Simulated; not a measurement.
Computed results, one entry a study.

```
Stretching the linear Cd chain
1.0
     7.50000    0.00000    0.00000
     0.00000    7.50000    0.00000
     0.00000    0.00000    3.25818
Cd
1
Direct
  0.50000 0.50000 0.00000
# method: DFT PBE, plane waves, PAW; relaxation of a chain's period (and 1 further level or step)
# program: unnamed code
# settings of one run: cutoff 420 eV, 1×1×30 k-mesh, Fermi-Dirac occupations, smearing width 0.05 eV, collinear spin, starting moments 0.5 μB
# cost: 10 runs, 6.2 min in all on 4 threads of Arm Neoverse V2, shared host (the runs of this entry)
# notes: Values taken over the cell’s volume include its vacuum. The program’s warnings: seeded moment not kept. The lead’s cell of one atom keeps the chain straight and evenly spaced; a zigzag or dimerised form may lie lower.
# relaxed cell length: 3.258 Å
# conductance at period × 0.88: 0.0122 G₀
# conductance at period × 1.0: 9.2e-9 G₀
# conductance at period × 1.13: 4.9e-17 G₀
# conductance at period × 1.3: 4.9e-24 G₀
# absolute moment at period × 0.88: 0 μB
# absolute moment at period × 1.0: 0 μB
# absolute moment at period × 1.3: 0 μB
```

[Logs are printed without paths, hosts, clocks, repeated set-up lines and the standing remarks that a program may print on its own settings, such as how far it seeks lower states.]

[Hosts, paths, dates, database ids (printed as entryN), source tags and the programs' standing remarks are cut or masked in the printed files.]
